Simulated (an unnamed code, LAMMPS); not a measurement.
# Glassy 62P2O5-14Al2O3-24BaO (mol %) (160 atoms): a short ab initio trajectory, part 2 of 2

Aim: follow glassy 62P2O5-14Al2O3-24BaO (mol %) (160 atoms) for a short time with forces from DFT, then look at structure and electrons in the last frame.

unnamed code; Kohn-Sham DFT, PBE, PAW (set soft_2), plane waves.

The cell: 36 P, 8 Al, 7 Ba and 109 O. The quench rate of 10 K/ps is many orders above laboratory rates. The network of bonds at the start is that of the classical potential that made the cell. Sampling is at Γ alone, for a cell whose shortest periodic width is 13 Å. The levels lack spin–orbit coupling.

So far. Step 3 (Dynamics started at 600 K): Over the second half of 63 fs the temperature averages 693 K, rising from about 584 to 781 K (means over the first and last quarter of that half). From first frame to last O has the largest mean square displacement, 0.091 Å² at the end; the farthest move is 0.82 Å. The mean temperature of 693 K lies well off the 600 K of the input, so the thermostat hasn't yet brought the run to equilibrium.

### 4. Structure statistics late in the run

The g(r) is a mean over the second half; what follows it is taken at the last frame.

Density 2.90 g/cm³, 14.44 Å³ an atom.

Mean of 17 frames. Pair distribution functions g(r), in bins of 0.2 Å:

```tsv
r (Å)	total	O-O	O-P	O-Al	O-Ba	P-P	P-Al
1.40	0.88	0.00	2.87	0.00	0.00	0.00	0.00
1.60	3.14	0.00	10.12	0.56	0.00	0.00	0.00
1.80	0.75	0.00	0.75	7.63	0.00	0.00	0.00
2.00	0.17	0.00	0.01	2.46	0.00	0.00	0.00
2.20	0.03	0.01	0.03	0.18	0.00	0.00	0.00
2.40	0.84	1.72	0.01	0.00	0.72	0.00	0.00
2.60	1.78	3.64	0.01	0.08	1.50	0.00	0.00
2.80	0.80	1.21	0.11	0.31	2.67	0.12	0.86
3.00	0.70	0.82	0.20	0.12	1.07	2.09	3.48
3.20	0.85	0.84	0.47	0.69	0.63	2.69	4.41
3.40	0.74	0.68	0.86	0.71	0.60	0.28	2.27
3.60	0.98	0.64	1.61	1.55	0.47	0.08	0.45
3.80	1.08	0.78	1.67	1.31	0.66	0.33	0.00
4.00	1.27	0.90	1.89	1.57	0.77	0.98	0.34
4.20	1.15	0.79	1.50	1.96	0.85	1.49	0.72
4.40	1.03	1.00	0.90	1.56	1.05	1.41	0.91
4.60	1.06	1.22	0.85	0.64	1.20	1.30	1.06
4.80	1.12	1.35	0.76	0.70	1.39	1.48	1.07
5.00	1.12	1.29	0.83	0.81	1.48	1.25	1.59
5.20	0.99	1.09	0.73	0.79	1.54	1.22	1.04
5.40	0.96	1.05	0.85	0.91	1.03	0.74	1.30
5.60	0.91	0.85	0.98	0.94	0.87	1.06	1.25
5.80	0.92	0.81	1.03	1.04	0.98	0.81	1.08
6.00	0.92	0.84	1.10	0.93	0.80	0.61	1.06
6.20	0.97	0.91	1.11	1.10	0.80	0.59	0.70
6.40	0.97	0.92	1.07	1.32	0.84	0.69	0.69
```

Bonds by pair of elements; cutoffs follow the first minimum of g(r), held within bounds set by covalent radii, and pairs that aren't listed don't count as bonded:

```tsv
pair A-B	cutoff (Å)	bonds	mean length (Å)	spread (Å)	shortest (Å)	B about A	A about B
O-P	2.08	144	1.56	0.067	1.40	1.32	4
O-Al	2.38	35	1.84	0.1	1.68	0.321	4.38
O-Ba	3.29	42	2.79	0.221	2.40	0.385	6
```

How many atoms have how many bonded neighbours:

```tsv
element	mean	1	2	3	4	5	6	7
Al	4.38	0	0	0	5	3	0	0
Ba	6	0	0	0	0	1	5	1
O	2.03	10	86	13	0	0	0	0
P	4	0	0	0	36	0	0	0
```

Bond angles, per cent of each kind in bins of 5°:

```tsv
angle (°)	O-P-O	O-Ba-O	O-Al-O	Ba-O-P	Al-O-P
45–50	0.0	0.9	0.0	0.0	0.0
50–55	0.0	2.8	0.0	0.0	0.0
55–60	0.0	0.9	0.0	0.0	0.0
60–65	0.0	1.9	0.0	0.0	0.0
65–70	0.0	7.5	0.0	0.0	0.0
70–75	0.0	5.7	0.0	0.0	0.0
75–80	0.0	10.4	5.0	0.0	0.0
80–85	0.0	6.6	3.3	2.3	0.0
85–90	0.0	11.3	5.0	0.0	0.0
90–95	0.9	6.6	13.3	2.3	0.0
95–100	6.0	3.8	13.3	2.3	0.0
100–105	18.5	0.0	11.7	4.7	0.0
105–110	31.0	4.7	11.7	4.7	0.0
110–115	23.1	2.8	8.3	0.0	5.7
115–120	13.0	1.9	10.0	11.6	2.9
120–125	6.9	2.8	5.0	4.7	2.9
125–130	0.5	8.5	5.0	14.0	11.4
130–135	0.0	2.8	0.0	4.7	14.3
135–140	0.0	3.8	1.7	9.3	5.7
140–145	0.0	2.8	0.0	11.6	5.7
145–150	0.0	4.7	1.7	4.7	14.3
150–155	0.0	5.7	1.7	11.6	11.4
155–160	0.0	0.9	1.7	7.0	8.6
160–165	0.0	0.0	0.0	0.0	5.7
165–170	0.0	0.0	0.0	2.3	5.7
170–175	0.0	0.0	1.7	0.0	2.9
175–180	0.0	0.0	0.0	2.3	2.9
```

Bond angles (no mean is given where the spread exceeds 20°):

```tsv
angle	count	mean (°)	spread (°)
O-P-O	216	109	6.5
O-Ba-O	106	-	-
O-Al-O	60	108	19.2
Ba-O-P	43	-	-
Al-O-P	35	143	16.4
```

Oxygen atoms by the number of network formers (Si, P, Ge, B, Al, As, Ga) bound to them:

```tsv
network formers bound to O	O atoms	per cent
0	0	0
1	39	35.8
2	70	64.2
```

Network units: each former by its oxygen neighbours and how many of them bridge to another former:

```tsv
former	O neighbours	bridging O	atoms
P	4	2	7
P	4	3	25
P	4	4	4
Al	4	4	5
Al	5	5	3
```

Bond length by coordination (bonds to H left out):

```tsv
element	coordination	atoms	mean bond length (Å)
Al	4	5	1.79
Al	5	3	1.90
Ba	5	1	2.75
Ba	6	5	2.79
Ba	7	1	2.85
O	1	10	1.47
O	2	86	1.74
O	3	13	2.36
```

Rings of the network by King's shortest-path rule, up to 12 atoms, one path for each pair of neighbours; H, halogens, alkali and alkaline-earth atoms are left out, and the last column divides by all other atoms, bonded or not:

```tsv
ring size (atoms)	rings	per network atom
8	3	0.02
10	8	0.052
12	5	0.033
```

First main peaks of g(r), for some of the pairs, lie near 2.5 Å (O-O), 1.6 Å (O-P), 1.8 Å (O-Al), 2.8 Å (O-Ba), 3.1 Å (P-P) and 3.2 Å (P-Al). With the cutoffs above, 62 % of Al atoms have 4, 71 % of Ba atoms have 6, 79 % of O atoms have 2 and all P atoms have 4 bonded neighbours. The O-P-O angle averages 109° with a spread of 6°. 64 % of the oxygens bridge two formers (P and Al) and 36 % are non-bridging. The commonest P unit has 4 oxygens, 3 of them shared with other formers (25 of 36 atoms). Rings of 10 atoms are the most common (50 % of those counted); sizes run from 8 to 12, where the search stops.

### 5. Single point at the last frame

The last frame is solved again with fuller output, to read the electronic structure of a thermally displaced geometry.

The input, input.yaml:

```yaml
crystal:
  lattice:
    - [13.21862, 0.0, 0.0]
    - [0.0, 13.21862, 0.0]
    - [0.0, 0.0, 13.21862]
  atoms:
    - { symbol: P, position: [0.44699, 0.728, 0.0541] }
    - { symbol: P, position: [0.55235, 0.79503, 0.76541] }
    - { symbol: P, position: [0.00534, 0.39095, 0.30332] }
    - { symbol: P, position: [0.71743, 0.99915, 0.02958] }
    - { symbol: P, position: [0.95183, 0.93645, 0.57497] }
    - { symbol: P, position: [0.62996, 0.41326, 0.05989] }
    - { symbol: P, position: [0.18965, 0.8538, 0.78684] }
    - { symbol: P, position: [0.65023, 0.5869, 0.79719] }
    - { symbol: P, position: [0.38665, 0.52798, 0.17302] }
    - { symbol: P, position: [0.2331, 0.98052, 0.19296] }
    - { symbol: P, position: [0.07365, 0.5045, 0.66524] }
    - { symbol: P, position: [0.32103, 0.3816, 0.63918] }
    - { symbol: P, position: [0.67163, 0.7767, 0.08932] }
    - { symbol: P, position: [0.75254, 0.59506, 0.57847] }
    - { symbol: P, position: [0.5234, 0.31108, 0.88478] }
    - { symbol: P, position: [0.33128, 0.58081, 0.50943] }
    - { symbol: P, position: [0.8862, 0.77805, 0.80651] }
    - { symbol: P, position: [0.1533, 0.80022, 0.3219] }
    - { symbol: P, position: [0.43377, 0.94795, 0.31178] }
    - { symbol: P, position: [0.23101, 0.08374, 0.78338] }
    - { symbol: P, position: [0.86931, 0.55541, 0.20699] }
    - { symbol: P, position: [0.83355, 0.01113, 0.82837] }
    - { symbol: P, position: [0.37134, 0.26532, 0.34367] }
    - { symbol: P, position: [0.90123, 0.00492, 0.17505] }
    - { symbol: P, position: [0.32558, 0.44563, 0.84749] }
    - { symbol: P, position: [0.00924, 0.15856, 0.81986] }
    - { symbol: P, position: [0.03281, 0.11815, 0.45556] }
    - { symbol: P, position: [0.34785, 0.97412, 0.51881] }
    - { symbol: P, position: [0.54846, 0.30731, 0.66157] }
    - { symbol: P, position: [0.04784, 0.5279, 0.90645] }
    - { symbol: P, position: [0.86935, 0.40361, 0.63765] }
    - { symbol: P, position: [0.52449, 0.07559, 0.6341] }
    [... 122 atom lines left out ...]
    - { symbol: O, position: [0.2532, 0.42202, 0.92725] }
    - { symbol: O, position: [0.5212, 0.01519, 0.304] }
    - { symbol: O, position: [0.76888, 0.53704, 0.25629] }
    - { symbol: O, position: [0.5748, 0.50864, 0.77515] }
    - { symbol: O, position: [0.03817, 0.29391, 0.24876] }
    - { symbol: O, position: [0.29425, 0.12282, 0.87343] }
kpoints:
  mp_grid: { grid: [1, 1, 1] }
hamiltonian:
  xc: pbe
scf:
  occupations: { method: fixed }
output:
  forces: true
  stress: true
  populations: intrinsic
  dos:
    method: { smearing: { sigma: 0.15 } }
    de: 0.1
    projected: { site_lists: { Al: [Al], Ba: [Ba], O: [O], P: [P] } }
  eigenvalues: true
  write_density: true
  write_potential: true
  volumetric_format: npy
```

Started as:

```sh
$ dft run input.yaml --threads 4 --pin off --max-ram 8192MiB --backend cpu --events-out ev --progress --plain --runs-dir out
```

Numbers of over 12 decimals in the logs are rounded to 6 here.

The log of the run:

```text
[...]
Crystal: 160 atoms, lattice volume = 2309.715 Å³
Basis set: ecut = 420 eV, 45025 PW (Γ), exchange–correlation on 180×180×180 points (8 copies of the dense FFT grid, shifted against one another)
Bands: 624, of which v1, the nominal top of the filled ones, is band 464 counted from 1 (463 counted from 0)
Symmetry: 1 space group operations
[...]
k-points: 1
[...]
SCF iter   1: F=—  HF=-135085.541449 eV  |F-HF|=—  |Δ(HF+E_count)|=         —  Δρ=3.08e-3  dr2=3.05e-1  ethr=1.77e-3  ⟨swp⟩=7.0  Hψ=2498  notcnv=0  defer=157
[...]
SCF iter  10: F=-135085.504981 eV  HF=-135085.504981 eV  |F-HF|=1.39e-8  |Δ(HF+E_count)|=   1.31e-7  Δρ=1.85e-6  dr2=6.75e-8  ethr=1.08e-11  ⟨swp⟩=35.0  Hψ=8985  notcnv=0
SCF 1 converged in 10 iterations: F = -135085.504981 eV  dr2 = 6.75e-8
[...]
SCF converged after 10 iterations
Free energy (F): -135085.504981 eV
[...]
Internal energy: -135085.504981 eV  (E = F + TS)
E sigma→0 (E₀):  -135085.504981 eV
Fermi energy:    4.263025 eV
[...]
--- Forces (eV/Å), atoms counted from 1 ---
  atom   1  P     -0.80320754    -2.56684579    -0.40432503
  atom   2  P      0.99812491     1.09410518    -2.67763715
  atom   3  P      0.48410757     0.63047705    -1.05429802
  atom   4  P      0.11328466     0.50458236    -0.35795785
  atom   5  P     -0.08622516     3.97621065     2.90727214
  atom   6  P      0.09723806    -1.41489592     3.31904165
  atom   7  P     -0.58463424    -0.28612447     0.13770645
  atom   8  P     -1.48984540     1.17422809    -1.52735485
  atom   9  P     -0.83342663     1.72857658     1.21519816
  atom  10  P     -2.25223516    -1.96463103    -1.99828827
  atom  11  P      1.02763583    -0.38216898     0.71126410
  atom  12  P     -0.50080559    -0.00803588    -0.31999646
  atom  13  P      1.38465091     0.43404270     2.28784717
  atom  14  P     -1.61972764    -0.11597729     0.22402499
[...]
atom 159  O      0.84328244    -1.02599854    -0.96209301
  atom 160  O     -0.70229930    -0.63943967    -1.28762499
  max |Σ_I F_I| component: 8.22e-5 eV/Å
--- Stress (GPa, compression-positive) ---
        0.009694       0.803028       0.352199
        0.803030       0.396268       0.513460
        0.352194       0.513457      -0.196419
  P = ⅓ Tr σ = 0.0698 GPa (0.698 kbar)
--- Band table (eV) ---
[...]
--- intrinsic populations: 160 sites ---
  site symbol       q [e]
     0      P      2.8321
     1      P      2.9815
     2      P      2.8293
[...]
159      O      7.0582
  spilling = 0.000000 (of n_electrons = 928.000000)
```

Elapsed: 92 s, on 4 threads of Arm Neoverse V2, shared host; peak memory 3.7 GiB.

Read from the output:

| Quantity | Value |
| --- | --- |
| free energy | -135085.5050 eV |
| free energy per atom | -844.2844 eV/atom |
| SCF cycles | 10 |
| pressure | 0.06985 GPa |
| r.m.s. force component | 1.202 eV/Å |
| longest force | 6.051 eV/Å |
| Fermi energy | 4.263 eV |
| gap (highest filled to lowest empty level) | 2.795 eV |

Neighbours are counted within 2.08 Å (O-P), 2.38 Å (O-Al), 3.29 Å (O-Ba), the cutoffs taken from the dynamics.

Length of the force by element and coordination:

```tsv
element	coordination	atoms	mean length of the force (eV/Å)	spread	least	most
Al	all	8	1.87	0.347	1.18	2.29
Al	4	5	1.91	0.239	1.61	2.25
Al	5	3	1.81	0.468	1.18	2.29
Ba	all	7	0.737	0.517	0.101	1.63
Ba	5	1	0.521	0	0.521	0.521
Ba	6	5	0.647	0.520	0.101	1.63
Ba	7	1	1.40	0	1.40	1.40
O	all	109	1.60	0.877	0.325	4.34
O	1	10	2.36	1.00	0.454	4.34
O	2	86	1.57	0.808	0.325	3.84
O	3	13	1.19	0.861	0.379	3.36
P	all	36	2.52	1.37	0.566	6.05
```

Intrinsic-atomic-orbital charges by element and coordination:

```tsv
element	coordination	atoms	mean charge (e)	spread	least	most
Al	all	8	1.36	0.0306	1.31	1.40
Al	4	5	1.38	0.0139	1.36	1.40
Al	5	3	1.32	0.0127	1.31	1.34
Ba	all	7	1.81	0.0109	1.80	1.83
Ba	5	1	1.83	0	1.83	1.83
Ba	6	5	1.81	0.0072	1.80	1.82
Ba	7	1	1.81	0	1.81	1.81
O	all	109	-0.930	0.0863	-1.19	-0.821
O	1	10	-0.956	0.036	-0.995	-0.899
O	2	86	-0.909	0.0751	-1.16	-0.821
O	3	13	-1.05	0.0833	-1.19	-0.881
P	all	36	2.16	0.0404	2.02	2.24
```

Density of states as counts of states in windows of 1 eV (from the Fermi level), total and the larger projections:

```tsv
from (eV)	to (eV)	total	O p	P p	O s	Ba p
-14	-13	9.6	5.4	1.2	1.1	0.4
-13	-12	22.5	8.1	1.8	1.4	9.2
-12	-11	47.7	12.0	3.0	1.5	29.2
-11	-10	17.8	11.4	3.5	1.0	0.4
-10	-9	18.9	12.7	3.1	0.9	0.1
-9	-8	23.0	15.8	2.7	1.6	0.1
-8	-7	38.9	27.7	4.5	3.4	0.2
-7	-6	56.3	42.5	5.5	5.1	0.4
-6	-5	79.4	64.8	5.7	5.1	0.4
-5	-4	91.7	79.5	4.4	3.7	0.4
-4	-3	101.4	92.4	3.1	2.1	0.3
-3	-2	97.6	91.2	2.2	1.0	0.2
-2	-1	61.4	58.3	1.2	0.3	0.1
-1	0	25.5	24.3	0.4	0.1	0.0
0	1	1.1	1.0	0.0	0.0	0.0
1	2	0.0	0.0	0.0	0.0	0.0
2	3	1.9	0.2	0.1	0.4	0.0
3	4	11.3	1.5	1.4	1.7	0.0
4	5	34.8	3.9	5.5	3.8	0.0
```

With fixed occupations the program's Fermi level is the highest filled level; weight inside the gap is the broadening of levels at its edges.

Between -26 and -14 eV lie 222 more states.

The levels nearest the highest filled one (over half full), pooled over k-points and spins:

```tsv
level less the highest filled one (eV)	occupation
-0.713	2
-0.634	2
-0.570	2
-0.453	2
-0.256	2
0	2
2.79	0
3.30	0
3.59	0
3.70	0
3.86	0
3.90	0
```

Electrostatic potential energy in the ab plane at fractional z = 0.331, with atoms of P and Al and Ba and O within 0.2 Å of it. With pseudopotentials it is smooth inside the atoms' cores, unlike the true potential.

Ten even steps from '0' (-42 eV) to '9' (11 eV), each cell a mean:
```
9999999999998730014579986433478999999
9999998899998730015899874211258999999
9999877899999875225899885322368999999
8787422579999997101699988766789999999
2014000168999999645899998888998889887
1026311479999999999888888999998676445
7788877899999999998644468899999872003
8999999999999999986310136899999974125
9999999999999999985200136899999988778
9999999999999999997532357899999999999
9999998878899999999877788999999999999
9986687566689999999988888899999999999
8730045677579999999987656789999999998
2342367566689999999875323579999999873
0058998877324899999975323578999999850
3478999998201688999987666789999999974
8899999999853114788998888899999999999
9999999999961001688998888999999999999
9999999999984224899988888999999999999
9988999999999888999988788899999999999
9522799999999999999988888899999999999
9412699999999999999999988999999999999
9988999999999999997579998889999999999
9999999999999876663138988777889899999
```
Columns run along a (13.2 Å; values clipped at the 3rd and 97th percentile), rows up along b (13.2 Å). Atoms in or near the plane, at fractional coordinates: P at (0.15, 0.80), P at (0.37, 0.27), Al at (0.23, 0.47), Ba at (0.57, 0.65), O at (0.03, 0.79), O at (0.47, 0.85), O at (0.10, 0.46), O at (0.31, 0.36).

Valence density in the ab plane at fractional z = 0.331, with atoms of P and Al and Ba and O within 0.2 Å of it. It is the smooth field of the valence electrons, not physical close to the nuclei.

Ten steps, logarithmic in the rise over the least value, from '0' (0.0 e/Å³) to '9' (6.6 e/Å³), each cell a mean:
```
0000123221113454456764224566543432100
0001245531012344455421135666653210000
1112345531001235787521124666542100000
5554444431000135899631012444322221113
8986523442100024787521000111235553235
8986544432100001233222210000135665446
5543334331000000013455542100123455445
3211112210000000024665664100001235554
1000000000000000025665664200000124543
0000000001100000123566653111111112221
0012211122210001222233321112332111100
1356643112211012333211221112322100001
3589974211221111222123454321111001122
4578864223444210011135666531000012344
4454432235798531001135666531000013566
5432100135899643222223444311110012455
3332100013576544555421121112321001223
2221000001244335555432111112321000011
1111100001234444433222221111211000000
2444310001233332111123322100000000001
4788631000111110000112221000000000002
4798631000000000012221100000001110002
2455310000001111246764200000123332101
0111100000012344468985212333334543100
```
Columns run along a (13.2 Å), rows up along b (13.2 Å). Atoms in or near the plane, at fractional coordinates: P at (0.15, 0.80), P at (0.37, 0.27), Al at (0.23, 0.47), Ba at (0.57, 0.65), O at (0.03, 0.79), O at (0.47, 0.85), O at (0.10, 0.46), O at (0.31, 0.36).

Mean intrinsic-atomic-orbital charges: Al +1.36, Ba +1.81, O -0.93, P +2.16 e.

Local excerpt of 9 atoms (numbers count through the whole input) about O140, which has 3 bonded neighbours where the commonest count for O is 2; x, y, z are measured from there.

```tsv
atom	x	y	z	distance (Å)	bonds	intrinsic-atomic-orbital charge (e)	Fx	Fy	Fz (eV/Å)
O140	0.00	0.00	0.00	0.00	3	-1.14	0.37	-0.03	-0.56
P23	-0.08	0.58	1.42	1.54	4	2.14	1.06	-1.06	-0.60
O147	-0.95	1.83	1.38	2.48	2	-0.94	-1.51	2.20	0.20
O105	-0.76	-0.43	2.36	2.52	2	-0.94	-2.03	-1.34	2.60
O52	1.36	0.78	1.99	2.53	3	-1.19	0.32	0.68	-0.33
Ba45	-1.01	0.92	-2.45	2.81	7	1.81	0.97	-0.48	0.89
Ba50	2.90	-0.44	-0.03	2.93	6	1.80	-0.12	-0.32	-0.34
O119	-2.54	-1.78	-0.74	3.18	2	-0.88	0.24	0.40	1.11
O118	-0.40	-3.23	-0.10	3.26	2	-0.85	1.07	0.13	-0.10
```

The column of bonds counts only the pairs O-P within 2.08 Å, O-Al within 2.38 Å, O-Ba within 3.29 Å; other neighbours, such as metal atoms beside each other in a compound, aren't counted, and periodic images can show an atom twice.

### 6. Summary of results

```
mean temperature, second half                    : 693.3 K
temperature swing, second half                   : 78.67 K
free energy per atom                             : -844.2844 eV/atom
pressure                                         : 0.06985 GPa
r.m.s. force component                           : 1.202 eV/Å
gap (highest filled to lowest empty level) : 2.795 eV
wall time of the 2 DFT runs                      : 36 min
```

**Reading.** Over the second half of 63 fs the temperature averages 693 K, rising from about 584 to 781 K (means over the first and last quarter of that half). The mean temperature of 693 K lies well off the 600 K of the input, so the thermostat hasn't yet brought the run to equilibrium. The count of bonds goes from 223 in the first frame to 221 in the last, by one set of cutoffs: 3 pairs passed out of them and 1 came within. The run spans 0.06 ps, too short for its means to be equilibrium values. With the cutoffs above, 62 % of Al atoms have 4, 71 % of Ba atoms have 6, 79 % of O atoms have 2 and all P atoms have 4 bonded neighbours. 64 % of the oxygens bridge two formers (P and Al) and 36 % are non-bridging.

Between filled and empty levels lie 2.79 eV (at Γ alone); a semilocal functional tends to put such gaps too low. In a disordered cell it changes from sample to sample, and tail or defect levels can set it.

**Limits.** The network of bonds at the start is that of the classical potential that made the cell; in DFT 3 of its 223 bonded pairs passed out of the cutoffs and 1 came within them. The pressure of a single frame lacks the kinetic term, about 0.66 GPa here.

[Logs are printed without paths, hosts, clocks, repeated set-up lines and the standing remarks that a program may print on its own settings, such as how far it seeks lower states.]

[Hosts, paths, dates, database ids (printed as entryN), source tags and the programs' standing remarks are cut or masked in the printed files.]
